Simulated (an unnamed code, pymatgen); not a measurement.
# Ti₂Si₂Pb: how the pattern answers strain component xz (engineering shear)

Space group I4/mmm (no. 139), a = 4.3075 Å, c = 10.5266 Å.

| site | atom | x | y | z |
| --- | --- | --- | --- | --- |
| 2a | Pb | 0 | 0 | 0 |
| 4d | Ti | 1/2 | 0 | 1/4 |
| 4e | Si | 0 | 0 | 0.3856 |

A made-up structure: cell and coordinates come from a PBE relaxation of a made-up starting structure.

Simulated with pymatgen: kinematic powder X-ray diffraction, neutral independent atoms without anomalous dispersion, Lorentz-polarisation factor of an unpolarised beam without monochromator; isotropic B of 1.2 Å² (Pb), 1.86 Å² (Ti) and 1.43 Å² (Si).

Radiation: Ag Kα (mean) X-rays, λ = 0.560885 Å; lines of intensity 0.1 or more. The frame has x along a, y in the ab plane and z along c*. The series: strain component xz (engineering shear), fractional coordinates held.

Lines within 0.002° are merged and each list is scaled to its strongest, cut at its first lines and, in the strained lists, at 1. Unstrained pattern:

| 2θ (°) | d (Å) | I | hkl |
| --- | --- | --- | --- |
| 6.109 | 5.2633 | 17.5 | 002 |
| 8.068 | 3.9866 | 75.3 | 101 |
| 10.566 | 3.0458 | 22.0 | 110 |
| 11.834 | 2.7205 | 65.1 | 103 |
| 12.213 | 2.6362 | 100.0 | 112 |
| 12.235 | 2.6316 | 15.7 | 004 |
| 14.964 | 2.1537 | 37.4 | 200 |
| 16.176 | 1.9933 | 7.7 | 202 |
| 16.192 | 1.9913 | 2.1 | 114 |
| 17.022 | 1.8949 | 22.7 | 211 |
| 17.053 | 1.8915 | 26.9 | 105 |
| 18.396 | 1.7544 | 0.8 | 006 |
| 19.120 | 1.6886 | 32.2 | 213 |
| 19.373 | 1.6667 | 15.6 | 204 |
| 21.223 | 1.5229 | 11.9 | 220 |
| 21.260 | 1.5203 | 14.4 | 116 |
| 22.104 | 1.4629 | 3.2 | 222 |
| 22.738 | 1.4226 | 4.5 | 301 |
| 22.761 | 1.4212 | 20.9 | 215 |
| 22.785 | 1.4198 | 5.8 | 107 |
| 23.763 | 1.3621 | 4.6 | 310 |
| 23.796 | 1.3602 | 1.6 | 206 |

Strain -0.01: cell a = 4.3075 Å, b = 4.3075 Å, c = 10.5267 Å, α = 90.00°, β = 90.57°, γ = 90.00°; space group C2/m.

| 2θ (°) | I | hkl |
| --- | --- | --- |
| 6.109 | 34.6 | 002 |
| 8.040 | 37.6 | 1 0 -1 |
| 8.068 | 74.6 | 011 |
| 8.096 | 37.0 | 101 |
| 10.566 | 43.6 | 110 |
| 11.776 | 32.7 | 1 0 -3 |
| 11.834 | 64.6 | 013 |
| 11.892 | 31.9 | 103 |
| 12.176 | 100.0 | 1 1 -2 |
| 12.235 | 31.2 | 004 |
| 12.251 | 98.3 | 112 |
| 14.964 | 74.1 | 020, 200 |
| 16.119 | 3.8 | 2 0 -2 |
| 16.135 | 2.1 | 1 1 -4 |
| 16.176 | 7.6 | 022 |
| 16.233 | 3.8 | 202 |
| 16.250 | 2.0 | 114 |
| 16.986 | 13.5 | 1 0 -5 |
| 16.995 | 11.3 | 2 1 -1 |
| 17.009 | 11.3 | 1 2 -1 |
| 17.036 | 11.2 | 121 |
| 17.050 | 11.2 | 211 |
| 17.053 | 26.7 | 015 |
| 17.121 | 13.2 | 105 |
| 18.397 | 1.6 | 006 |
| 19.047 | 16.2 | 2 1 -3 |

Strain -0.03: cell a = 4.3079 Å, b = 4.3075 Å, c = 10.5277 Å, α = 90.00°, β = 91.72°, γ = 90.00°; space group C2/m.

```tsv
2θ (°)	I	hkl
6.111	34.0	002
7.985	37.6	1 0 -1
8.068	73.4	011
8.155	35.8	101
10.568	42.9	110
11.662	33.0	1 0 -3
11.836	63.5	013
12.011	30.5	103
12.103	100.0	1 1 -2
12.239	30.6	004
12.328	95.0	112
14.964	36.5	020
14.969	36.4	200
16.009	3.8	2 0 -2
16.024	2.1	1 1 -4
16.177	7.5	022
16.352	3.6	202
16.367	2.0	114
16.854	13.6	1 0 -5
16.945	11.2	2 1 -1
16.983	11.1	1 2 -1
17.058	26.2	015
17.064	11.0	121
17.108	10.9	211
17.261	12.6	105
18.402	1.6	006
```

At strain -0.03, 112 at 12.213° splits into 12.103° (1 1 -2) and 12.328° (112); 101 at 8.068° splits into 7.985° (1 0 -1), 8.068° (011) and 8.155° (101); 103 at 11.834° splits into 11.662° (1 0 -3), 11.836° (013) and 12.011° (103); 200 at 14.964° hardly moves. The symmetry falls from I4/mmm to C2/m. A line shifts by Δ(2θ) = −2 tan θ Δd/d, more at high angle for equal Δd/d.

Wall times in the study that this comes from, which may hold more runs than are used here (Ti2Si2Pb), all on 4 threads of Arm Neoverse V2, shared host:

| program | run | level | atoms | k-mesh | cutoff | runs | wall time |
| --- | --- | --- | --- | --- | --- | --- | --- |
| pymatgen | X-ray powder pattern | – | – | – | – | 3 | 1.1 s each |
| unnamed code | cell relaxation | PBE | 5 | 9×9×9 | 420 eV | 1 | 13 s |

[Logs are printed without paths, hosts, clocks, repeated set-up lines and the standing remarks that a program may print on its own settings, such as how far it seeks lower states.]

[A formula made up here can match a known compound.]
